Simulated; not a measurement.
# Simulated STM of Rh(100)-(3x1)-Bi surface alloy, part 2 of 2

Wanted: filled- and empty-state images of Rh(100)-(3x1)-Bi surface alloy.

Plane-wave DFT, PBE, built-in PAW (the session's first sound run).

So far, work function, upper face (eV): step 2 (relaxing the slab) 4.23.

## (3) Images and spectra (continued)

Band density in the ca plane at fractional y = 0.000, with atoms of Rh and Bi within 0.2 Å of it.

Ten steps, logarithmic in the rise over the least value, from '0' (0.0 Å⁻³) to '9' (1.6 Å⁻³), each cell a mean:
```
00111111367876310136888753210000000000000000
01122221245653211113566542100000000000000000
01123321123431112111244322100000000000000000
01123321112221112211122221100000000000000000
01122221124532112211112221100000000000000000
00122221246754211111111111110000000000000000
00111111478886310001111211110000000000000000
00111111478886310001111211210000000000000000
00112221246764211111111111110000000000000000
01122221124542112211112221100000000000000000
01123321112221112211122221100000000000000000
01123321123321112111234322100000000000000000
01122221235653111113566542100000000000000000
00112211367876310136888753210000000000000000
00111111478987410137999864210000000000000000
00112211367765311125787763210000000000000000
00122221235643211113565543100000000000000000
01123221112321112211233332100000000000000000
01123321112321112211233332100000000000000000
01122221234542212113465542100000000000000000
00112211356765311125787753210000000000000000
00111111478887410137999864210000000000000000
```
Columns run along c (16.0 Å, from fractional 0.28 to 0.97 of the cell), rows up along a (8.1 Å). Atoms in or near the plane, at fractional coordinates: Rh at (0.45, 0.00), Rh at (0.45, 0.33), Rh at (0.45, 0.67), Rh at (0.61, 0.00), Rh at (0.61, 0.33), Bi at (0.64, 0.67).

By hand: a state at energy E under a flat barrier decays with κ = 0.512 √(barrier in eV) Å⁻¹. For the window at +0.05 V the mean barrier is 4.25 − (+0.03) = 4.22 eV, so κ = 1.05 Å⁻¹ for states at the zone centre; the fit gives 1.18 Å⁻¹. It is larger, as for states with momentum along the surface, which decay faster.

Over the biases and setpoints the corrugation runs from 0.22 to 0.64 Å.

## (4) Varying the input

A run with a changed input: it repeats the earlier run that gave the images with kpoints.mp_grid.grid from [8, 22, 1] to [2, 6, 1]; its output block differs too.

input.yaml reads:

```yaml
crystal:
  lattice:
    - [8.0610173055, 0.0, 0.0]
    - [0.0, 2.6870057685, 0.0]
    - [0.0, 0.0, 23.096]
  atoms:
    - { symbol: Rh, position: [0.1666666667, 0.5, 0.3680290959] }
    - { symbol: Rh, position: [0.5000000017, 0.5, 0.3680290959] }
    - { symbol: Rh, position: [0.8333333317, 0.5, 0.3680290959] }
    - { symbol: Rh, position: [1.7e-09, 0.0, 0.4502944233] }
    - { symbol: Rh, position: [0.3333333317, 0.0, 0.4502944233] }
    - { symbol: Rh, position: [0.6666666667, 0.0, 0.4502944233] }
    - { symbol: Rh, position: [0.1666666667, 0.5, 0.5328400981] }
    - { symbol: Rh, position: [0.5026709291, 0.5, 0.5337337742] }
    - { symbol: Rh, position: [0.8306624042, 0.5, 0.5337337742] }
    - { symbol: Rh, position: [0.0044391037, 0.0, 0.6144570299] }
    - { symbol: Rh, position: [0.3288942296, 0.0, 0.6144570299] }
    - { symbol: Bi, position: [0.6666666667, 0.0, 0.63914432] }
kpoints:
  mp_grid: { grid: [2, 6, 1] }
hamiltonian:
  xc: pbe
scf:
  occupations: { method: fermi_dirac, width: 0.05 }
  convergence: { dr2_threshold: 1.0e-09 }
  n_extra_bands: 25
efield:
  axis: 3
  dipole_correction: true
  ramp_position: 0.97
  ramp_width: 0.06
output:
  band_densities: [{ e_range: [-0.4, 0] }, { e_range: [0, 0.4] }]
  write_potential: true
  write_density: true
  volumetric_format: npy
```

Started as:

```
> dft run input.yaml --threads 4 --pin off --max-ram 6144MiB --backend cpu --events-out ev --progress --plain --runs-dir out
```

It took 17 s on 4 threads of Intel Xeon Platinum 8223CL at 3.00GHz (Skylake/Cascade Lake), shared host; peak memory 1.7 GiB; 60 s of CPU time.

| quantity | this run | earlier run | difference |
| --- | --- | --- | --- |
| work function, upper face (eV) | 4.224 | 4.248 | -0.024 |
| work function, lower face (eV) | 5.031 | 5.051 | -0.020 |
| dipole along the normal (e·Å) | 0.09655 | 0.09610 | 4.6e-4 |
| decay constant at -0.4 V (Å⁻¹) | 1.149 | 1.152 | -0.0030 |
| corrugation at -0.4 V, setpoint from 3.5 Å (Å) | 0.2294 | 0.4053 | -0.18 |
| decay constant at +0.4 V (Å⁻¹) | 1.166 | 1.121 | 0.045 |
| corrugation at +0.4 V, setpoint from 3.5 Å (Å) | 1.194 | 0.3605 | 0.83 |

What moves beyond 0.01 in its unit (for the dipole 0.5 % and 5e-5 e·Å, for corrugations under 0.1 Å a tenth of their size): corrugation at +0.4 V, setpoint from 3.5 Å (+0.833 Å), corrugation at -0.4 V, setpoint from 3.5 Å (-0.176 Å), decay constant at +0.4 V (+0.045 Å⁻¹), work function, upper face (-0.0243 eV) and work function, lower face (-0.0204 eV).

The change shows in the results, which are not taken further.

## (5) Varying the input

An input spoilt on purpose, to show how the run answers: it repeats the earlier run that gave the images with efield.axis from 3 to 0, and scf.max_iter set to 80; its output block differs too.

Edit input.yaml of step 4 so:

```diff
@@ -19,3 +19,3 @@
 kpoints:
-  mp_grid: { grid: [2, 6, 1] }
+  mp_grid: { grid: [8, 22, 1] }
 hamiltonian:
@@ -26,4 +26,5 @@
   n_extra_bands: 25
+  max_iter: 80
 efield:
-  axis: 3
+  axis: 0
   dipole_correction: true
```

Elapsed: 0.03 s, on 4 threads; peak memory 0.039 GiB.

The input was rejected at the start.

The program's message: “Error: invalid value for `efield.axis`: must be in [1, 3]; got 0”

The fault put into the input: an axis of 0, outside the range 1 to 3.

## (6) Outcome

| Property | Result |
| --- | --- |
| work function | 4.25 eV |
| filled states, sample bias -0.05 V, setpoint the mean density at 3.5 Å | corrugation 0.52 Å, highest over Bi |
| filled states, sample bias -0.4 V, setpoint the mean density at 3.5 Å | corrugation 0.41 Å, highest over Bi |
| filled states, sample bias -1.2 V, setpoint the mean density at 3.5 Å | corrugation 0.22 Å, highest over Bi |
| empty states, sample bias +0.05 V, setpoint the mean density at 3.5 Å | corrugation 0.57 Å, highest over Bi |
| empty states, sample bias +0.4 V, setpoint the mean density at 3.5 Å | corrugation 0.36 Å, highest over Bi |
| empty states, sample bias +1.2 V, setpoint the mean density at 3.5 Å | corrugation 0.64 Å, highest over Bi |

In words: The bright spots lie over Bi in the filled states and over Bi in the empty states, with corrugations from 0.22 to 0.64 Å. Between 3 and 5 Å the density falls as exp(−2κz) with κ from 1.02 to 1.18 Å⁻¹, so the current drops by a factor of 7.7 to 10 per ångström. Windows of 0.1 eV or less hold few states of the mesh, so their images are sensitive to sampling. The Tersoff-Hamann model takes an s-wave tip and leaves out forces between tip and sample. The in-plane cell was held at the value typed in, not relaxed. Spin-orbit coupling is left out, which matters for the bands of elements this heavy.

[Logs are printed without paths, hosts, clocks, repeated set-up lines and the standing remarks that a program may print on its own settings, such as how far it seeks lower states.]

[Hosts, paths, dates, database ids (printed as entryN), source tags and the programs' standing remarks are cut or masked in the printed files.]
